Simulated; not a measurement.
# 3-layer 1T-VClI (AA) in a perpendicular field, part 2 of 4

Aim: how the 3-layer 1T-VClI (AA) screens a field along its normal, and what the field does to its bands. A positive field points along +c.

Plane-wave DFT, PBE-D3(BJ), built-in PAW (the session's first sound run).

So far. Step 2 (Relaxation): The lattice constant a goes from 3.783 to 3.838 Å.

## 3. Single point, field 0

A sawtooth potential applies the field, turning back in the middle of the vacuum. With the dipole correction the typed value is the field outside the slab. The induced dipole is small, so the SCF threshold is tight.

The cell differs from the one that the last finished run ended in (c 62.167 → 33.079 Å).

Input file input.yaml:

```yaml
crystal:
  lattice:
    - [3.8379460157, 0.0, 0.0]
    - [-1.9189730078, 3.3237587479, 0.0]
    - [0.0, 0.0, 33.0787110654]
  atoms:
    - { symbol: I, position: [0.6666666667, 0.3333333333, 0.2720783159], spin: -0.03 }
    - { symbol: V, position: [0.0, 0.0, 0.3232000944], spin: 2.48 }
    - { symbol: Cl, position: [0.3333333333, 0.6666666667, 0.3601337673], spin: 0.01 }
    - { symbol: I, position: [0.6666666667, 0.3333333333, 0.4559766121], spin: -0.03 }
    - { symbol: V, position: [0.0, 0.0, 0.5067034625], spin: 2.47 }
    - { symbol: Cl, position: [0.3333333333, 0.6666666667, 0.5437177116], spin: 0.01 }
    - { symbol: I, position: [0.6666666667, 0.3333333333, 0.639715685], spin: -0.03 }
    - { symbol: V, position: [0.0, 0.0, 0.6904634485], spin: 2.47 }
    - { symbol: Cl, position: [0.3333333333, 0.6666666667, 0.7279216841], spin: 0.01 }
magnetization:
  spin_polarized: true
kpoints:
  mp_grid: { grid: [12, 12, 1] }
  band_path:
    path: [[0, 0, 0], [0.5, 0, 0], [0.33333333, 0.33333333, 0], [0, 0, 0]]
    npoints: 16
hamiltonian:
  xc: pbe
  dispersion: d3bj
scf:
  occupations: { method: fermi_dirac, width: 0.05 }
  convergence: { dr2_threshold: 1.0e-10 }
efield:
  axis: 3
  dipole_correction: true
  ramp_position: 0.97
  ramp_width: 0.06
  amplitude: 0
output:
  dos: { projected: true, e_range: [-6, 5] }
  bader: true
  write_potential: true
  write_density: true
  volumetric_format: npy
  elf: true
```

Launch:

```console
$ dft run input.yaml --threads 4 --pin off --max-ram 12288MiB --backend cpu --events-out ev --progress --plain --runs-dir out
```

Numbers of over 12 decimals in the logs are rounded to 6 here.

The log of the run:

```text
[...]
Crystal: 9 atoms, lattice volume = 421.965 Å³
Basis set: ecut = 420 eV, 8247 PW (Γ)
Bands: 72, of which v1, the nominal top of the filled ones, is band 56 counted from 1 (55 counted from 0)
Symmetry: 6 space group operations
k-points: 19 of 144 (time reversal used)
[...]
Starting moments: Σ|m| = 7.54 μB on 9 of 9 sites
[...]
SCF iter   1: F=—  HF=-34519.670192 eV  |F-HF|=—  |Δ(HF+E_count)|=         —  Δρ=3.11e-2 (↑3.11e-2 ↓9.08e-3)  dr2=4.33e0  dr2_m=1.23e0  M=9.000 μB ∫|m|=9.504 μB  β_m=1.00  ethr=3.10e-3  p=0.000 e·Å  D=3.06e-7 V/Å  ΔV_dip=-0.00 eV  dr2_dipole=1.73e-1  V_vac-E_F(+/−)=4.44/4.44 eV  ⟨swp⟩=10.8  Hψ=12664  notcnv=0  defer=23
[...]
efield: sawtooth ramp at fractional position 0.9700 (set: `efield.ramp_position`, or a place that a band, a saddle search or an elastic batch's reference lends), width 0.0600; the density the first Hamiltonian is built on has a dipole p = 0.000 e·Å; the dipole correction subtracts the counter field D = 3.06e-7 V/Å, which shifts the + side's vacuum level by -0.00 eV against the − side's; the planar-averaged density in the ramp window peaks in size at 1.8e-6 e/Å³
[...]
SCF iter   2: F=—  HF=-34521.927814 eV  |F-HF|=—  |Δ(HF+E_count)|=    2.26e0  Δρ=9.36e-3 (↑9.36e-3 ↓9.08e-3)  dr2=1.28e0  dr2_m=2.59e-2  M=9.000 μB ∫|m|=9.498 μB  β_m=1.00  ethr=3.10e-3  p=-0.081 e·Å  D=-3.47e-2 V/Å  ΔV_dip=1.15 eV  dr2_dipole=4.15e-3  V_vac-E_F(+/−)=4.74/3.59 eV  ⟨swp⟩=3.6  Hψ=5126  notcnv=0  defer=182  κ⁻¹=1.0e0(r=1)
density mixer auto → broyden: gapped, with many states about μ (density of states about μ 0.69 of a free-electron gas's, 88 screened modes)
SCF iter   3: F=—  HF=-34523.169070 eV  |F-HF|=—  |Δ(HF+E_count)|=    1.24e0  Δρ=5.58e-3 (↑5.28e-3 ↓5.58e-3)  dr2=3.35e-1  dr2_m=1.32e-3  M=9.000 μB ∫|m|=9.457 μB  β_m=1.00  ethr=1.16e-3  p=-0.096 e·Å  D=-4.14e-2 V/Å  ΔV_dip=1.37 eV  dr2_dipole=1.20e-4  V_vac-E_F(+/−)=4.69/3.32 eV  ⟨swp⟩=3.2  Hψ=4073  notcnv=0  defer=194  κ⁻¹=9.6e-2(r=2)
[...]
SCF iter  19: F=-34523.855559 eV  HF=-34523.855559 eV  |F-HF|=1.02e-10  |Δ(HF+E_count)|=  1.53e-10  Δρ=2.91e-8 (↑2.91e-8 ↓2.58e-8)  dr2=1.20e-11  dr2_m=6.23e-14  M=9.000 μB ∫|m|=9.445 μB  ethr=1.00e-12  p=-0.099 e·Å  D=-4.23e-2 V/Å  ΔV_dip=1.40 eV  dr2_dipole=2.86e-14  V_vac-E_F(+/−)=4.58/3.18 eV  ⟨swp⟩=14.0  Hψ=11353  notcnv=0
SCF 1 converged in 19 iterations: F = -34523.855559 eV  dr2 = 1.20e-11
[...]
this state was not tested for a lower state beside it, because the mixer in use, unlike msr1, does not test its closes by its own steps (another_mixer; see scf.mixing.algorithm and scf.lower_state_search)
NSCF: frozen V_eff on 49 k-points
efield: sawtooth ramp at fractional position 0.9700 (kept from the solve that this one continues, or follows in the run), width 0.0600; the density the first Hamiltonian is built on has a dipole p = -0.099 e·Å; the dipole correction subtracts the counter field D = -4.23e-2 V/Å, which shifts the + side's vacuum level by +1.40 eV against the − side's; the planar-averaged density in the ramp window peaks in size at 1.9e-6 e/Å³
SCF converged after 19 iterations
Magnetization: 8.9999 μB (59.9999 up, 51.0001 down)
Absolute magnetization: 9.4478 μB (∫|ρ↑−ρ↓|, with the PAW one-centre terms)
[...]
Per-site moments (μB) at R_I (Å): [(-0.029894, 1.149800), (2.476868, 1.043759), (0.00547681, 1.043759), (-0.030211, 1.146539), (2.472320, 1.044290), (0.00554501, 1.044290), (-0.031024, 1.146711), (2.474302, 1.047233), (0.00500337, 1.047233)]
Free energy (F): -34523.855559 eV
[...]
Internal energy: -34523.851199 eV  (E = F + TS)
E sigma→0 (E₀):  -34523.853379 eV
Entropy (-TS):   -0.004361 eV (-0.485 meV/atom)
Fermi energy:    3.121312 eV
Dipole field:    D = -0.042339 V/Å  (p = -0.098732 e·Å, saw-weighted, corrected)
Work function:   Φ+ = 4.5789 eV   Φ− = 3.1784 eV
Levels:          The Fermi level and band energies are counted from a zero that moves with the ramp; work functions are not
[...]
--- Band table (eV; the first three rows and the last of 38) ---
  k-point 0 ↑: bands = [... 52 lower, 1.4577, 1.7926, 1.8581, 1.8581, 2.1988, 2.2828, 2.2828, 2.6079, ... 12 higher]
  k-point 1 ↑: bands = [... 52 lower, 1.5542, 1.8728, 1.8927, 1.9544, 2.2842, 2.3141, 2.3783, 2.6938, ... 12 higher]
  k-point 2 ↑: bands = [... 52 lower, 1.7346, 1.8555, 2.0051, 2.1353, 2.2779, 2.4198, 2.5577, 2.8293, ... 12 higher]
  k-point 18 ↓: bands = [... 52 lower, 4.4045, 4.4611, 4.7488, 4.7912, 4.7977, 4.9606, 5.1646, 5.2207, ... 12 higher]
--- Bader charges: 9 sites ---
  site symbol  charge [e]  shift [e]    m [muB]
     0      I     -0.5152     0.0000     0.0896
     1      V      1.2092     0.0007     2.7755
     2     Cl     -0.7115     0.0008     0.1431
     3      I     -0.4983     0.0000     0.0897
     4      V      1.2089     0.0008     2.7690
     5     Cl     -0.7106     0.0008     0.1415
     6      I     -0.4989     0.0000     0.0892
     7      V      1.2139     0.0008     2.7657
     8     Cl     -0.6974     0.0007     0.1365
  estimated error of the sums over rays = 2.7e-4 e
```

The job ended after 84 s (4 threads of Intel Xeon Platinum 8488C (Sapphire Rapids), shared host; peak memory 2 GiB; 5.5 min of CPU time).

Numbers from this step:

```
energy at zero smearing           : -34523.8534 eV
dipole along the normal           : -0.09873 e·Å
gap along the path                : 0.3344 eV
step between the vacuum levels    : 1.401 eV
ionisation energy, upper face     : 4.766 eV
electron affinity, upper face     : 4.432 eV
ionisation energy, lower face     : 3.366 eV
gap, the smaller of path and mesh : 0.3344 eV
```

Running mean over a fixed 2.8 Å (it still follows the layers) of the planar mean; the ramp of the sawtooth is left out. Table of electron's electrostatic potential energy less the Fermi level by z:

| z (Å) | electron's electrostatic potential energy less the Fermi level (eV) |
| --- | --- |
| 4 | 3.18 |
| 5 | 3.17 |
| 6 | 3.11 |
| 7 | 2.04 |
| 8 | -0.609 |
| 9 | -3.64 |
| 10 | -5.76 |
| 11 | -6.56 |
| 12 | -3.93 |
| 13 | -0.959 |
| 14 | -0.350 |
| 15 | -3.03 |
| 16 | -5.30 |
| 17 | -6.21 |
| 18 | -3.77 |
| 19 | -0.663 |
| 20 | 0.183 |
| 21 | -2.37 |
| 22 | -4.77 |
| 23 | -5.76 |
| 24 | -3.54 |
| 25 | 0.275 |
| 26 | 3.89 |
| 27 | 4.55 |
| 28 | 4.58 |
| 29 | 4.58 |

The density of states has structure finer than the step of the table below, so its rows give means over 0.25 eV, whole bins alone (the curve runs from -6 to 2.13 eV). Peaks (eV: height): total -5.390: 23.3, -5.230: 18.4, -4.260: 17.7, -1.090: 20.1, -0.760: 19.7, -0.650: 19.3, 1.660: 18.2; up -5.390: 16.7, -4.430: 10.9, -1.230: 11.4, -1.090: 20.1, -0.820: 10.6, -0.760: 19.7, -0.650: 19.3; down -5.230: 16.8, -4.260: 14.7, 1.280: 11.5, 1.660: 18.2, 1.750: 11.8, 1.860: 14.3, 2.080: 12.8.

Table of density of states by energy, zero at the Fermi level of the run, which the smearing sets inside the gap; means over each step; values in states/eV a cell:

| energy (eV) | total | up | down |
| --- | --- | --- | --- |
| -5.75 | 11.2 | 5.27 | 5.96 |
| -5.50 | 12.0 | 6.60 | 5.43 |
| -5.25 | 11.6 | 4.00 | 7.56 |
| -5.00 | 7.13 | 4.54 | 2.59 |
| -4.75 | 8.57 | 2.91 | 5.66 |
| -4.50 | 8.28 | 5.75 | 2.54 |
| -4.25 | 9.43 | 3.42 | 6.01 |
| -4.00 | 8.50 | 4.89 | 3.60 |
| -3.75 | 8.60 | 4.06 | 4.54 |
| -3.50 | 8.91 | 4.23 | 4.68 |
| -3.25 | 6.98 | 3.23 | 3.75 |
| -3.00 | 4.63 | 1.79 | 2.84 |
| -2.75 | 2.03 | 0.819 | 1.21 |
| -2.50 | 1.13 | 0.403 | 0.722 |
| -2.25 | 0.600 | 0.193 | 0.407 |
| -2.00 | 0.0915 | 0.0104 | 0.0811 |
| -1.75 | 2.43 | 2.43 | 0 |
| -1.50 | 2.83 | 2.83 | 0 |
| -1.25 | 6.56 | 6.56 | 0 |
| -1.00 | 6.39 | 6.39 | 0 |
| -0.75 | 10.8 | 10.8 | 0 |
| -0.50 | 2.62 | 2.62 | 0 |
| -0.25 | 4.37 | 4.37 | 0 |
| 0.00 | 0.00410 | 0.00410 | 0 |
| 0.25 | 2.79 | 2.72 | 0.0662 |
| 0.50 | 4.75 | 3.68 | 1.07 |
| 0.75 | 6.94 | 4.27 | 2.67 |
| 1.00 | 7.59 | 5.08 | 2.51 |
| 1.25 | 10.7 | 4.05 | 6.65 |
| 1.50 | 10.1 | 2.88 | 7.20 |
| 1.75 | 10.9 | 0.294 | 10.6 |
| 2.00 | 9.89 | 0.130 | 9.76 |

Projected DOS per atom over height of the atomic layer and energy from the Fermi level. Layers: I V Cl I V Cl I V Cl from below.

Values in states/eV, 22 rows by 9 columns, each cell a mean:
```
0.18 2.44 0.14 0.23 4.08 0.21 0.10 1.97 0.05
0.22 4.01 0.21 0.12 2.27 0.07 0.26 2.62 0.15
0.17 2.69 0.09 0.22 2.42 0.12 0.45 3.05 0.29
0.17 2.20 0.09 0.45 3.09 0.28 0.06 0.49 0.05
0.43 2.95 0.26 0.11 0.82 0.08 0.00 0.02 0.00
0.17 1.29 0.13 0.00 0.03 0.00 0.00 0.00 0.00
0.00 0.00 0.00 0.00 0.01 0.00 0.18 3.94 0.13
0.00 0.01 0.00 0.15 3.19 0.10 0.09 1.99 0.07
0.13 2.64 0.09 0.11 2.21 0.08 0.04 1.45 0.06
0.12 2.52 0.08 0.06 1.97 0.08 0.00 0.00 0.00
0.07 2.21 0.08 0.00 0.00 0.00 0.00 0.00 0.00
0.00 0.00 0.00 0.00 0.00 0.00 0.22 0.03 0.02
0.00 0.00 0.00 0.17 0.02 0.02 0.67 0.12 0.06
0.16 0.02 0.02 0.72 0.12 0.10 1.30 0.20 0.18
0.67 0.12 0.08 1.14 0.20 0.25 3.09 0.40 0.71
1.09 0.20 0.20 2.74 0.40 0.58 2.57 0.41 0.45
2.27 0.34 0.49 2.92 0.46 0.50 0.98 0.18 0.34
3.38 0.46 0.72 1.12 0.19 0.39 1.53 0.30 1.47
1.32 0.22 0.32 1.24 0.19 0.73 0.29 0.44 3.29
0.98 0.15 0.53 0.72 0.32 2.10 0.46 0.33 2.68
1.24 0.35 2.00 0.44 0.47 3.41 1.36 0.41 2.75
0.25 0.45 3.41 0.87 0.31 2.33 0.76 0.38 1.63
```
Columns: height of the atomic layer (Å) from 9 to 24.1 (not evenly spaced); rows upwards: energy from the Fermi level (eV) from -5.96 to 2.14.

Projected DOS per atom, spin up over height of the atomic layer and energy from the Fermi level. Layers: I V Cl I V Cl I V Cl from below.

Ten even steps from '0' (0.00 states/eV) to '9' (3.94 states/eV), each cell a mean:
```
000000000
000000020
000020150
010150010
150020000
030000000
000000090
000080050
060050030
060040000
050000000
000000000
000000000
000000100
000100300
100300300
200400100
400100101
100100003
000101003
201005103
004002002
```
Columns: height of the atomic layer (Å) from 9 to 24.1 (not evenly spaced); rows upwards: energy from the Fermi level (eV) from -5.96 to 2.14.

Projected DOS per atom, spin down over height of the atomic layer and energy from the Fermi level. Layers: I V Cl I V Cl I V Cl from below.

Ten even steps from '_' (0.00 states/eV) to '@' (4.07 states/eV), each cell a mean:
```
__++____@@____==__
__@@____++____--__
__**____--____..__
__--____::________
__::______________
__________________
__________________
__________________
__________________
__________________
__________________
__________________
____________..____
______..____::____
..____..____==____
..____--____::____
--____--____..____
==____..____..__::
..____..__..____++
..________--____--
..__--____--..__--
____--..__--..__::
```
Columns: height of the atomic layer (Å) from 9 to 24.1 (not evenly spaced); rows upwards: energy from the Fermi level (eV) from -5.96 to 2.14.

Deep bands are left out, so band numbers here count from the lowest band kept and differ from the log's. The electronic bands at the labelled points (eV, zero at the Fermi level of the run, which the smearing sets inside the gap; # counts the bands kept):

| point | up #26 | up #27 | up #28 | up #29 | down #19 | down #20 | down #21 | down #22 |
| --- | --- | --- | --- | --- | --- | --- | --- | --- |
| Γ | -0.84 | -0.51 | 0.67 | 0.67 | 0.83 | 0.83 | 1.19 | 1.23 |
| halfway | -0.42 | -0.23 | 0.22 | 0.55 | 0.60 | 1.00 | 1.30 | 1.43 |
| M | -0.31 | -0.29 | 0.62 | 0.75 | 0.33 | 0.73 | 1.15 | 1.51 |
| halfway | -0.39 | -0.24 | 0.28 | 0.68 | 0.78 | 1.17 | 1.35 | 1.60 |
| K | -0.47 | -0.19 | 0.15 | 0.58 | 1.28 | 1.28 | 1.34 | 1.63 |
| halfway | -0.46 | -0.22 | 0.27 | 0.40 | 0.91 | 1.17 | 1.30 | 1.43 |
| Γ | -0.84 | -0.51 | 0.67 | 0.67 | 0.83 | 0.83 | 1.19 | 1.23 |

Spin density in the ca plane at fractional y = 0.000, with atoms of V within 0.2 Å of it.

Ten even steps from '0' (0.0 e/Å³) to '9' (2.8 e/Å³), each cell a mean:
```
00000000000000000002662000000000000137520000
00000000000000000000110000000000000002100000
00000000000000000000000000000000000000000000
00000000000000000000000000000000000000000000
00000000000000000000000000000000000000000000
00000000000000000000000000000000000000000000
00000000000000000000000000000000000000000000
00000000000000000000000000000000000001000000
00000000000000000001331000000000000014210000
00000000000000000014993100000000000159730000
```
Columns run along c (16.0 Å, from fractional 0.10 to 0.58 of the cell), rows up along a (3.8 Å). Atoms in or near the plane, at fractional coordinates: V at (0.32, 0.00), V at (0.51, 0.00).

Electrostatic potential energy in the ca plane at fractional y = 0.000, with atoms of V within 0.2 Å of it. With pseudopotentials it is smooth inside the atoms' cores, unlike the true potential.

Ten even steps from '0' (-27 eV) to '9' (7 eV), each cell a mean:
```
99999999999999999999983010058999999999720101
99999999999999999999986200378999999999851014
99999999999999999998888766789999999988887678
99999999999999999987778888888999999877888888
99999999999999999876678999888899998766789998
99999999999999999986678899888999998766789998
99999999999999999988888888889999999888888888
99999999999999999999887533689999999998874346
99999999999999999999985000168999999999730002
99999999999999999999982021058999999999710210
```
Columns run along c (16.0 Å, from fractional 0.06 to 0.54 of the cell; values clipped at the 3rd and 97th percentile), rows up along a (3.8 Å). Atoms in or near the plane, at fractional coordinates: V at (0.32, 0.00), V at (0.51, 0.00).

ELF of down spins in the ca plane at fractional y = 0.000, with atoms of V within 0.2 Å of it. It is the smooth field of the valence electrons, not physical close to the nuclei.

Ten even steps from '0' (0.00) to '9' (0.81), each cell a mean:
```
00000000000000000000102999810000000010049996
00000000000000000123421477201100001344215761
00000000000000013577874100146520025788730002
00000000000000136898897312588740037888972126
00000000000000247998888413799851048988873137
00000000000000247898888412699851048988873137
00000000000000125788886201378630036888851014
00000000000000001346652132113310013566411320
00000000000000000011211799600000000122028994
00000000000000000000003999910000000000059997
```
Columns run along c (16.0 Å, from fractional 0.06 to 0.54 of the cell), rows up along a (3.8 Å). Atoms in or near the plane, at fractional coordinates: V at (0.32, 0.00), V at (0.51, 0.00).

The gap is 0.33 eV, with the valence edge 4.77 eV and the conduction edge 4.43 eV under the upper vacuum level. Spin-orbit coupling, left out in this run, matters for the bands of elements this heavy.

## 4. Single point, field 0.05 V/Å

Edit input.yaml of step 3 so:

```diff
@@ -33,6 +33,4 @@
   ramp_width: 0.06
-  amplitude: 0
+  amplitude: 0.05
 output:
-  dos: { projected: true, e_range: [-6, 5] }
-  bader: true
   write_potential: true
@@ -40,2 +38 @@
   volumetric_format: npy
-  elf: true
```

The log of the run:

```text
[...]
Crystal: 9 atoms, lattice volume = 421.965 Å³
Basis set: ecut = 420 eV, 8247 PW (Γ)
Bands: 72, of which v1, the nominal top of the filled ones, is band 56 counted from 1 (55 counted from 0)
Symmetry: 6 space group operations
k-points: 19 of 144 (time reversal used)
[...]
Starting moments: Σ|m| = 7.54 μB on 9 of 9 sites
[...]
k-point 1 ↑: bands = [... 52 lower, 1.5333, 1.8540, 1.8843, 1.9480, 2.2787, 2.3213, 2.3861, 2.7029, ... 12 higher]
  k-point 2 ↑: bands = [... 52 lower, 1.7137, 1.8489, 1.9844, 2.1289, 2.2860, 2.4138, 2.5655, 2.8381, ... 12 higher]
  k-point 18 ↓: bands = [... 52 lower, 4.3834, 4.4394, 4.7324, 4.7852, 4.7907, 4.9502, 5.1611, 5.2023, ... 12 higher]
[key lines of the parts left out:]
SCF converged after 19 iterations
Magnetization: 8.9998 μB (59.9999 up, 51.0001 down)
Free energy (F): -34523.852048 eV
Fermi energy:    3.113843 eV
Dipole field:    D = -0.017859 V/Å  (p = -0.041646 e·Å, saw-weighted, corrected)
```

The job ended after 72 s (4 threads; peak memory 2 GiB; 4.7 min of CPU time).

The dipole is -0.0416 e·Å, 0.0571 e·Å from its value without field, and the gap 0.303 eV.

## 5. Atoms held, field -0.05 V/Å

Edit input.yaml of step 4 so:

```diff
@@ -33,3 +33,3 @@
   ramp_width: 0.06
-  amplitude: 0.05
+  amplitude: -0.05
 output:
```

The log of the run:

```text
[...]
Crystal: 9 atoms, lattice volume = 421.965 Å³
Basis set: ecut = 420 eV, 8247 PW (Γ)
Bands: 72, of which v1, the nominal top of the filled ones, is band 56 counted from 1 (55 counted from 0)
Symmetry: 6 space group operations
k-points: 19 of 144 (time reversal used)
[...]
Starting moments: Σ|m| = 7.54 μB on 9 of 9 sites
[...]
k-point 1 ↑: bands = [... 52 lower, 1.5796, 1.8891, 1.9081, 1.9607, 2.2874, 2.3042, 2.3657, 2.6800, ... 12 higher]
  k-point 2 ↑: bands = [... 52 lower, 1.7601, 1.8619, 2.0303, 2.1416, 2.2650, 2.4257, 2.5451, 2.8159, ... 12 higher]
  k-point 18 ↓: bands = [... 52 lower, 4.4301, 4.4875, 4.7680, 4.7969, 4.8048, 4.9727, 5.1665, 5.2236, ... 12 higher]
[key lines of the parts left out:]
SCF converged after 19 iterations
Magnetization: 8.9999 μB (60.0000 up, 51.0000 down)
Free energy (F): -34523.861910 eV
Fermi energy:    3.128603 eV
Dipole field:    D = -0.066533 V/Å  (p = -0.155149 e·Å, saw-weighted, corrected)
```

Wall time 67 s (4 threads); peak memory 2 GiB.

The dipole is -0.155 e·Å, -0.0564 e·Å from its value without field, and the gap 0.374 eV.

## 6. Single point, field 0.1 V/Å

Edit input.yaml of step 5 so:

```diff
@@ -31,5 +31,5 @@
   dipole_correction: true
-  ramp_position: 0.97
-  ramp_width: 0.06
-  amplitude: -0.05
+  ramp_position: 0.9613
+  ramp_width: 0.0662
+  amplitude: 0.1
 output:
```

The log of the run:

```text
[...]
Crystal: 9 atoms, lattice volume = 421.965 Å³
Basis set: ecut = 420 eV, 8247 PW (Γ)
Bands: 72, of which v1, the nominal top of the filled ones, is band 56 counted from 1 (55 counted from 0)
Symmetry: 6 space group operations
k-points: 19 of 144 (time reversal used)
[...]
Starting moments: Σ|m| = 7.54 μB on 9 of 9 sites
[...]
k-point 1 ↑: bands = [... 52 lower, 1.5327, 1.8540, 1.8943, 1.9588, 2.2899, 2.3430, 2.4079, 2.7261, ... 12 higher]
  k-point 2 ↑: bands = [... 52 lower, 1.7130, 1.8595, 1.9837, 2.1396, 2.3081, 2.4249, 2.5875, 2.8610, ... 12 higher]
  k-point 18 ↓: bands = [... 52 lower, 4.3825, 4.4379, 4.7350, 4.7962, 4.8009, 4.9581, 5.1739, 5.2038, ... 12 higher]
[key lines of the parts left out:]
SCF converged after 20 iterations
Magnetization: 8.9998 μB (59.9999 up, 51.0001 down)
Free energy (F): -34523.851402 eV
Fermi energy:    3.123466 eV
Dipole field:    D = 0.006814 V/Å  (p = 0.015889 e·Å, saw-weighted, corrected)
```

Run time: 67 s. Hardware: 4 threads; peak memory 2 GiB.

The dipole is 0.0159 e·Å, 0.115 e·Å from its value without field, and the gap 0.279 eV.

(Continued in part 3 of 4.)

[Logs are printed without paths, hosts, clocks, repeated set-up lines and the standing remarks that a program may print on its own settings, such as how far it seeks lower states.]

[Hosts, paths, dates, database ids (printed as entryN), source tags and the programs' standing remarks are cut or masked in the printed files.]

[Maps of the electrostatic potential energy from the program leave out the sawtooth potential of an applied field or a dipole correction, so their vacuum need not be flat; planar profiles and work functions include it.]

[The density of states shown here was stored with 400 of the rows of the run's finer table, so its peaks can read low, often by over a quarter, or be missed, and its means over a window can be off by a tenth or more.]
